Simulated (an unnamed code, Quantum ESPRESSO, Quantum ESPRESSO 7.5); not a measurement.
# Complex bands of CsI, caesium chloride type, lattice constant set to 4.613 Å

Wanted: the complex band structure of CsI, caesium chloride type, lattice constant set to 4.613 Å, as for a tunnel barrier.

Program: Quantum ESPRESSO 7.5. Level of theory: plane-wave DFT, PBEsol, GBRV ultrasoft pseudopotentials (cross-check by the unnamed code with PAW datasets). Results are calculated unless marked as measured.

This is a report of a sequence of runs, with most program output left out.

The structure was built from a prototype and need not be the compound's stable phase.

**1. The structure**

The structure is cubic, space group Pm-3m (No. 221). Conventional cell: a = 4.613 Å, b = 4.613 Å, c = 4.613 Å, α = 90.00°, β = 90.00°, γ = 90.00°. Nearest to Cs lie 8 I at 3.99 Å. I has 8 Cs at 3.99 Å nearest. Farther neighbours and most contacts between anions are not listed.

**2. Self-consistent run**

pwcond needs a cell whose third axis lies along the current and stands perpendicular to the other two.

scf.in

```
&control
  prefix = 'scf'
  outdir = './out'
  pseudo_dir = './pseudo'
  calculation = 'scf'
  tprnfor = .true.
/
&system
  ibrav = 0
  nat = 2
  ntyp = 2
  ecutwfc = 40
  ecutrho = 200
  occupations = 'fixed'
  nbnd = 12
/
&electrons
  conv_thr = 1e-09
  mixing_beta = 0.6
  electron_maxstep = 120
/
ATOMIC_SPECIES
  Cs  132.9055  cs_pbesol_v1.uspp.F.UPF
  I   126.9045  i_pbesol_v1.uspp.F.UPF
CELL_PARAMETERS angstrom
  4.61300000000000 0.00000000000000 0.00000000000000
  0.00000000000000 4.61300000000000 0.00000000000000
  0.00000000000000 0.00000000000000 4.61300000000000
ATOMIC_POSITIONS crystal
  Cs  0.000000000000 0.000000000000 0.000000000000
  I   0.500000000000 0.500000000000 0.500000000000
K_POINTS automatic
  6 6 6 0 0 0
```

On the command line:

```bash
> OMP_NUM_THREADS=1 mpirun -n 2 pw.x -nk 2 -in scf.in > scf.out
```

On 2 MPI ranks of Arm Neoverse N1, shared host.

Read from the output:

- free energy: -1744.9119 eV
- valence top, on the run's zero: 2.765 eV
- conduction bottom, on the run's zero: 6.388 eV
- gap by band count: 3.623 eV

The run needed 7 iterations to bring the estimated error under 1e-09 Ry.

**3. Complex bands with pwcond.x**

ikind = 0 solves one period of the crystal for all kz, real and complex, at each energy and k across. ewind and epsproj trim the two-dimensional plane-wave basis; nz1 sets the subslabs.

cbs.in

```
&inputcond
  outdir = './out'
  prefixl = 'scf'
  band_file = 'cbs'
  ikind = 0
  ewind = 4.0
  epsproj = 1e-05
  nz1 = 7
  energy0 = 6.9
  denergy = -0.23
/
4
  0.00000000 0.00000000 1.00000000
  0.50000000 0.00000000 1.00000000
  0.50000000 0.50000000 1.00000000
  0.25000000 0.00000000 1.00000000
40
```

On the command line:

```bash
> OMP_NUM_THREADS=1 mpirun -n 2 pwcond.x -in cbs.in > cbs.out
```

Read from the output:

* peak of the smallest κ at the zone centre: 0.256 Å⁻¹
* energy of the peak at the zone centre: 1.61 eV
* peak of the smallest κ at (1/2, 0): 0.416 Å⁻¹
* peak of the smallest κ at (1/2, 1/2): 0.298 Å⁻¹
* peak of the smallest κ at (1/4, 0): 0.346 Å⁻¹

K across = (0, 0) in the cell's reciprocal vectors; values within 0.0025 1/Å of each other count once, columns are sorted by size at each energy, a dash where no further value was kept. Im kz of the slowest decaying states against energy, zero at the highest filled level of the SCF mesh:

```tsv
energy (eV)	decay 1 (Å⁻¹)	decay 2 (Å⁻¹)	decay 3 (Å⁻¹)
-2.07	0.301	0.663	0.818
-1.84	0.233	0.657	0.794
-1.38	0.642	0.734	1.23
-1.15	0.633	0.694	1.20
-0.92	0.625	0.643	1.17
-0.46	0.458	0.604	1.10
-0.23	0.083	0.593	1.06
0.00	0.089	0.341	0.581
0.46	0.195	0.555	0.762
0.69	0.219	0.54	0.824
0.92	0.236	0.525	0.836
1.38	0.254	0.491	0.843
1.61	0.256	0.472	0.842
1.84	0.255	0.452	0.824
2.30	0.242	0.407	0.74
2.53	0.23	0.382	0.693
2.99	0.191	0.323	0.589
3.22	0.159	0.288	0.529
3.45	0.108	0.249	0.461
3.91	0.144	0.271	0.742
4.14	0.025	0.049	0.725
4.37	0.708	1.05	1.06
4.83	0.668	0.983	1.00
5.06	0.647	0.946	0.972
5.29	0.101	0.623	0.907
5.75	0.157	0.571	0.823
5.98	0.154	0.542	0.776
6.21	0.136	0.509	0.727
6.67	0.106	0.432	0.613
6.90	0.145	0.384	0.546
```

K across = (0, 0) in the cell's reciprocal vectors. The Re kz of states that move upwards by energy, zero at the highest filled level of the SCF mesh:

```tsv
energy (eV)	channel 1 (Å⁻¹)	channel 2 (Å⁻¹)	channel 3 (Å⁻¹)
-2.07	-	-	-
-1.84	-	-	-
-1.61	-	-	-
-1.38	-0.524	-	-
-1.15	-0.419	-	-
-0.92	-0.340	-	-
-0.69	-0.269	-	-
-0.46	-0.198	-	-
-0.23	-0.114	-	-
0.00	-	-	-
0.46	-	-	-
0.69	-	-	-
0.92	-	-	-
1.15	-	-	-
1.38	-	-	-
1.61	-	-	-
1.84	-	-	-
2.07	-	-	-
2.30	-	-	-
2.53	-	-	-
2.76	-	-	-
2.99	-	-	-
3.22	-	-	-
3.45	-	-	-
3.68	0.0663	-	-
3.91	0.153	-	-
4.14	0.213	-	-
4.37	0.139	0.265	0.267
4.83	0.249	0.357	0.485
5.06	0.293	0.399	0.589
5.29	0.334	0.442	-
5.52	0.374	0.484	-
5.75	0.415	0.529	-
5.98	0.459	0.579	-
6.21	0.510	0.661	-
6.44	0.585	-	-
6.67	-0.647	-	-
6.90	-0.558	-	-
```

K across = (1/2, 0) in the cell's reciprocal vectors; values within 0.0025 1/Å of each other count once, columns are sorted by size at each energy, a dash where no further value was kept. Table of Im kz of the slowest decaying states by energy, zero at the highest filled level of the SCF mesh:

```tsv
energy (eV)	decay 1 (Å⁻¹)	decay 2 (Å⁻¹)	decay 3 (Å⁻¹)
-2.07	0.353	0.72	0.92
-1.84	0.282	0.6	0.786
-1.61	0.159	0.517	0.805
-1.38	0.432	0.775	0.814
-1.15	0.329	0.714	0.817
-0.92	0.165	0.641	0.816
-0.69	0.195	0.549	0.813
-0.46	0.288	0.416	0.802
-0.23	0.066	0.343	0.782
0.00	0.024	0.213	0.381
0.46	0.325	0.427	0.454
0.69	0.354	0.44	0.508
0.92	0.375	0.447	0.542
1.15	0.39	0.451	0.564
1.38	0.401	0.45	0.579
1.61	0.408	0.446	0.588
1.84	0.413	0.439	0.592
2.07	0.416	0.429	0.591
2.30	0.415	0.57	0.591
2.53	0.398	0.415	0.55
2.76	0.377	0.412	0.528
2.99	0.353	0.407	0.505
3.22	0.323	0.401	0.481
3.45	0.286	0.394	0.456
3.68	0.24	0.385	0.429
3.91	0.175	0.375	0.4
4.14	0.039	0.349	0.363
4.37	0.287	0.331	0.35
4.83	0.234	0.317	0.403
5.06	0.142	0.298	0.367
5.29	0.099	0.276	0.326
5.52	0.135	0.251	0.276
5.75	0.139	0.21	0.221
5.98	0.104	0.111	0.126
6.21	0.089	0.122	0.938
6.44	0.097	0.9	0.939
6.67	0.09	0.113	0.86
6.90	0.131	0.16	0.817
```

K across = (1/2, 1/2) in the cell's reciprocal vectors; values within 0.0025 1/Å of each other count once, columns are sorted by size at each energy, a dash where no further value was kept. The Im kz of the slowest decaying states by energy, zero at the highest filled level of the SCF mesh:

```tsv
energy (eV)	decay 1 (Å⁻¹)	decay 2 (Å⁻¹)	decay 3 (Å⁻¹)
-2.07	0.379	0.512	0.638
-1.84	0.325	0.452	0.633
-1.61	0.257	0.371	0.628
-1.38	0.156	0.237	0.621
-1.15	0.614	1.34	1.85
-0.92	0.607	1.32	1.83
-0.69	0.25	0.598	1.30
-0.46	0.365	0.589	1.27
-0.23	0.436	0.579	1.25
0.00	0.013	0.486	0.568
0.46	0.201	0.544	0.556
0.69	0.234	0.531	0.582
0.92	0.257	0.517	0.604
1.15	0.273	0.502	0.623
1.38	0.285	0.486	0.64
1.61	0.292	0.468	0.656
1.84	0.297	0.45	0.67
2.07	0.298	0.43	0.685
2.30	0.297	0.408	0.701
2.53	0.294	0.385	0.722
2.76	0.288	0.359	0.771
2.99	0.28	0.33	0.769
3.22	0.269	0.297	0.753
3.45	0.256	0.26	0.735
3.68	0.214	0.239	0.715
3.91	0.154	0.219	0.694
4.14	0.032	0.193	0.672
4.37	0.161	0.648	1.29
4.83	0.591	1.24	1.33
5.06	0.559	1.21	1.31
5.29	0.521	1.18	1.28
5.52	0.477	1.15	1.25
5.75	0.421	1.11	1.22
5.98	0.183	0.48	1.08
6.21	0.498	1.05	1.16
6.44	0.503	1.01	1.13
6.67	0.503	0.977	1.10
6.90	0.499	0.939	1.06
```

K across = (1/4, 0) in the cell's reciprocal vectors; values within 0.0025 1/Å of each other count once, columns are sorted by size at each energy, a dash where no further value was kept. Im kz of the slowest decaying states against energy, zero at the highest filled level of the SCF mesh:

```tsv
energy (eV)	decay 1 (Å⁻¹)	decay 2 (Å⁻¹)	decay 3 (Å⁻¹)
-2.07	0.469	0.552	0.795
-1.84	0.408	0.526	0.787
-1.38	0.231	0.441	0.761
-1.15	0.357	0.742	0.859
-0.92	0.015	0.718	0.835
-0.46	0.377	0.62	0.683
-0.23	0.445	0.575	0.704
0.00	0.154	0.601	0.614
0.46	0.266	0.655	0.73
0.69	0.294	0.665	0.707
0.92	0.314	0.67	0.681
1.38	0.337	0.632	0.668
1.61	0.343	0.609	0.663
1.84	0.346	0.587	0.655
2.30	0.343	0.541	0.633
2.53	0.337	0.517	0.618
2.99	0.318	0.467	0.583
3.22	0.304	0.439	0.561
3.45	0.287	0.41	0.537
3.91	0.234	0.341	0.478
4.14	0.193	0.297	0.441
4.37	0.125	0.241	0.394
4.83	0.183	0.444	0.517
5.06	0.152	0.281	0.352
5.29	0.132	0.226	0.268
5.75	0.263	0.285	0.364
5.98	0.276	0.281	0.31
6.21	0.241	0.27	0.274
6.67	0.216	0.23	1.10
6.90	0.132	0.199	0.24
```

**4. Complex bands with pwcond.x, with ewind = 2.0 and epsproj = 0.001**

A sensitivity test on the input.

cbs.w.in, as its differences from the input of step 3:

```diff
@@ -3,6 +3,6 @@
   prefixl = 'scf'
-  band_file = 'cbs'
+  band_file = 'cbs.w'
   ikind = 0
-  ewind = 4.0
-  epsproj = 1e-05
+  ewind = 2.0
+  epsproj = 0.001
   nz1 = 7
```

On the command line:

```bash
> OMP_NUM_THREADS=1 mpirun -n 2 pwcond.x -in cbs.w.in > cbs.w.out
```

The changed values were drawn from a wide range, not chosen for quality; the comparison shows what they did here together.

Beside the run it was changed from:

```tsv
quantity	this run	unchanged run	difference
peak of the smallest κ at the zone centre (Å⁻¹)	0.256	0.256	0
peak of the smallest κ at (1/2, 0) (Å⁻¹)	0.416	0.416	0
peak of the smallest κ at (1/2, 1/2) (Å⁻¹)	0.298	0.298	0
```

The physical values in this table stay within 0.05 %.

**5. Cross-check with the unnamed code**

As a check, the same structure is run in the unnamed code.

Level of this step: plane-wave DFT, PBEsol, unnamed-code PAW (unnamed code).

input.yaml

```yaml
crystal:
  lattice:
    - [4.613, 0.0, 0.0]
    - [0.0, 4.613, 0.0]
    - [0.0, 0.0, 4.613]
  atoms:
    - { symbol: Cs, position: [0.0, 0.0, 0.0] }
    - { symbol: I, position: [0.5, 0.5, 0.5] }
kpoints:
  mp_grid: { grid: [6, 6, 6] }
hamiltonian:
  xc: pbesol
scf:
  occupations: { method: fixed }
  convergence: { dr2_threshold: 1.0e-09 }
output:
  transmission:
    leads: [[0, 0]]
    kpoints: [[0, 0], [0.5, 0], [0.5, 0.5], [0.25, 0]]
    e_range: [-2.07, 6.9]
    de: 0.23
```

On the command line:

```bash
> dft run input.yaml --threads 2 --pin off --max-ram 4096MiB --backend cpu --events-out ev --progress --plain --runs-dir out
```

Wall time 77 s (2 threads); peak memory 0.55 GiB; 1.9 min of CPU time.

Numbers from this step:

| Quantity | Value |
| --- | --- |
| free energy | -13021.1564 eV |
| symmetry operations | 48 |
| slowest decay at the grid energy nearest mid-gap | 0.2551 Å⁻¹ |
| peak of the smallest κ at the zone centre | 0.2562 Å⁻¹ |
| peak of the smallest κ at (1/2, 0) | 0.4160 Å⁻¹ |
| peak of the smallest κ at (1/2, 1/2) | 0.2981 Å⁻¹ |
| peak of the smallest κ at (1/4, 0) | 0.3455 Å⁻¹ |
| valence top, on the run's zero | 3.595 eV |

K across = (0, 0) in the cell's reciprocal vectors; values within 0.0025 1/Å of each other count once, columns are sorted by size at each energy, a dash where no further value was kept. The Im kz of the slowest decaying states by energy, zero at the highest filled level of the SCF mesh:

```tsv
energy (eV)	decay 1 (Å⁻¹)	decay 2 (Å⁻¹)	decay 3 (Å⁻¹)
-2.07	0.300	0.662	0.816
-1.84	0.232	0.656	0.793
-1.61	0.126	0.649	0.765
-1.38	0.641	0.732	1.23
-1.15	0.633	0.692	1.20
-0.92	0.624	0.641	1.17
-0.69	0.571	0.614	1.14
-0.46	0.456	0.603	1.10
-0.23	0.0731	0.592	1.07
0.00	0.0885	0.340	0.580
0.46	0.194	0.554	0.754
0.69	0.219	0.540	0.824
0.92	0.236	0.524	0.835
1.15	0.247	0.508	0.841
1.38	0.254	0.491	0.843
1.61	0.256	0.472	0.842
1.84	0.255	0.452	0.823
2.07	0.251	0.430	0.782
2.30	0.242	0.407	0.739
2.53	0.230	0.381	0.692
2.76	0.214	0.353	0.643
2.99	0.191	0.322	0.589
3.22	0.159	0.288	0.529
3.45	0.109	0.248	0.460
3.68	0.202	0.378	0.757
3.91	0.143	0.270	0.742
4.14	0.0225	0.0429	0.725
4.37	0.708	1.05	1.06
4.83	0.668	0.984	1.00
5.06	0.646	0.947	0.973
5.29	0.103	0.623	0.908
5.52	0.144	0.598	0.867
5.75	0.158	0.571	0.824
5.98	0.155	0.541	0.778
6.21	0.137	0.509	0.729
6.44	0.0726	0.102	0.473
6.67	0.106	0.432	0.615
6.90	0.145	0.383	0.547
```

K across = (0, 0) in the cell's reciprocal vectors. Table of Re kz of states that move upwards by energy, zero at the highest filled level of the SCF mesh:

```tsv
energy (eV)	channel 1 (Å⁻¹)	channel 2 (Å⁻¹)	channel 3 (Å⁻¹)
-2.07	-	-	-
-1.61	-	-	-
-1.15	-0.420	-	-
-0.69	-0.269	-	-
-0.46	-0.198	-	-
0.00	-	-	-
0.46	-	-	-
0.92	-	-	-
1.38	-	-	-
1.84	-	-	-
2.30	-	-	-
2.53	-	-	-
2.99	-	-	-
3.45	-	-	-
3.91	0.152	-	-
4.37	0.140	0.264	0.268
4.83	0.250	0.356	0.486
5.29	0.334	0.441	-
5.52	0.375	0.484	-
5.98	0.459	0.579	-
6.44	0.585	-	-
6.90	-0.558	-	-
```

K across = (1/2, 0) in the cell's reciprocal vectors; values within 0.0025 1/Å of each other count once, columns are sorted by size at each energy, a dash where no further value was kept. Im kz of the slowest decaying states against energy, zero at the highest filled level of the SCF mesh:

```tsv
energy (eV)	decay 1 (Å⁻¹)	decay 2 (Å⁻¹)	decay 3 (Å⁻¹)
-2.07	0.352	0.720	0.918
-1.61	0.158	0.518	0.803
-1.15	0.330	0.712	0.815
-0.69	0.194	0.547	0.812
-0.46	0.287	0.414	0.800
0.00	0.00344	0.214	0.381
0.46	0.325	0.427	0.453
0.92	0.375	0.447	0.541
1.38	0.401	0.450	0.578
1.84	0.414	0.439	0.591
2.30	0.415	0.569	0.590
2.53	0.398	0.415	0.549
2.99	0.352	0.408	0.504
3.45	0.286	0.394	0.455
3.91	0.175	0.375	0.399
4.37	0.286	0.330	0.350
4.83	0.232	0.318	0.403
5.29	0.100	0.277	0.326
5.52	0.136	0.252	0.276
5.98	0.103	0.112	0.126
6.44	0.0971	0.899	0.940
6.90	0.131	0.160	0.816
```

K across = (1/2, 1/2) in the cell's reciprocal vectors; values within 0.0025 1/Å of each other count once, columns are sorted by size at each energy, a dash where no further value was kept. Im kz of the slowest decaying states against energy, zero at the highest filled level of the SCF mesh:

```tsv
energy (eV)	decay 1 (Å⁻¹)	decay 2 (Å⁻¹)	decay 3 (Å⁻¹)
-2.07	0.378	0.511	0.637
-1.61	0.257	0.370	0.627
-1.15	0.614	1.34	-
-0.69	0.249	0.597	1.30
-0.46	0.365	0.588	1.27
0.00	0.00149	0.485	0.567
0.46	0.200	0.544	0.555
0.92	0.256	0.516	0.603
1.38	0.284	0.485	0.639
1.84	0.296	0.449	0.670
2.30	0.297	0.408	0.700
2.53	0.294	0.384	0.721
2.99	0.280	0.330	0.769
3.45	0.256	0.260	0.734
3.91	0.155	0.219	0.694
4.37	0.160	0.647	1.29
4.83	0.591	1.24	1.34
5.29	0.521	1.18	1.28
5.52	0.477	1.15	1.25
5.98	0.183	0.479	1.09
6.44	0.502	1.02	1.13
6.90	0.498	0.944	1.07
```

K across = (1/4, 0) in the cell's reciprocal vectors; values within 0.0025 1/Å of each other count once, columns are sorted by size at each energy, a dash where no further value was kept. Im kz of the slowest decaying states against energy, zero at the highest filled level of the SCF mesh:

```tsv
energy (eV)	decay 1 (Å⁻¹)	decay 2 (Å⁻¹)	decay 3 (Å⁻¹)
-2.07	0.469	0.551	0.793
-1.61	0.334	0.491	0.774
-1.15	0.357	0.740	0.857
-0.69	0.163	0.681	0.788
-0.46	0.379	0.618	0.681
0.00	0.154	0.600	0.613
0.46	0.266	0.654	0.729
0.92	0.314	0.669	0.679
1.38	0.337	0.631	0.668
1.84	0.346	0.586	0.655
2.30	0.343	0.540	0.632
2.53	0.337	0.516	0.618
2.99	0.318	0.466	0.582
3.45	0.287	0.409	0.537
3.91	0.234	0.341	0.478
4.37	0.124	0.242	0.394
4.83	0.181	0.445	0.517
5.29	0.131	0.226	0.268
5.52	0.222	0.277	0.410
5.98	0.276	0.281	0.310
6.44	0.135	0.253	0.257
6.90	0.132	0.198	0.241
```

**6. By hand**

T falls as exp(−2κd). With κ = 0.255 1/Å, 10 Å of barrier pass exp(−2 × 0.255 × 10) = 0.0061 of that channel, interfaces aside.

**7. Outcome**

```yaml
gap_on_the_scf_mesh: 3.62 eV
smallest_kappa_at_mid_gap_among_the_four_k_points_at_the_zone_centre: 0.255 Å⁻¹
peak_of_the_smallest_kappa_in_the_stop_band_at_the_zone_centre: 0.256 Å⁻¹
peak_of_the_smallest_kappa_in_the_stop_band_at_1_over_2_0: 0.416 Å⁻¹
peak_of_the_smallest_kappa_in_the_stop_band_at_1_over_2_1_over_2: 0.298 Å⁻¹
peak_of_the_smallest_kappa_in_the_stop_band_at_1_over_4_0: 0.346 Å⁻¹
energy_of_the_peak_at_the_zone_centre_over_the_highest_filled_level: 1.61 eV
peak_at_the_zone_centre_by_dft: 0.256 Å⁻¹
```

**Reading.** With a gap of 3.62 eV on the mesh, the smallest κ at mid-gap among the four k points, at the zone centre is 0.255 Å⁻¹ (PBEsol, GBRV ultrasoft). For a barrier with the Fermi level at mid-gap the slowest state found, at the zone centre, loses a factor of ten in probability every 4.5 Å or so. Stop bands away from the zone centre are mostly wider than the gap, so their peaks can lie above the conduction bottom. At the zone centre pwcond's peak is 0.256 and the unnamed code's 0.256 1/Å, 0 % apart. A semilocal gap is too small, often by a third to a half and by more in narrow-gap crystals, so real barriers decay faster. Spin-orbit coupling is left out; depending on the atoms that carry the levels of interest, it can split and shift them by tens to hundreds of meV.

[Logs are printed without paths, hosts, clocks, repeated set-up lines and the standing remarks that a program may print on its own settings, such as how far it seeks lower states.]

[Hosts, paths, dates, database ids (printed as entryN), source tags and the programs' standing remarks are cut or masked in the printed files.]

[Maps of the electrostatic potential energy from the unnamed code leave out the sawtooth potential of an applied field or a dipole correction, so their vacuum need not be flat; planar profiles and work functions include it.]
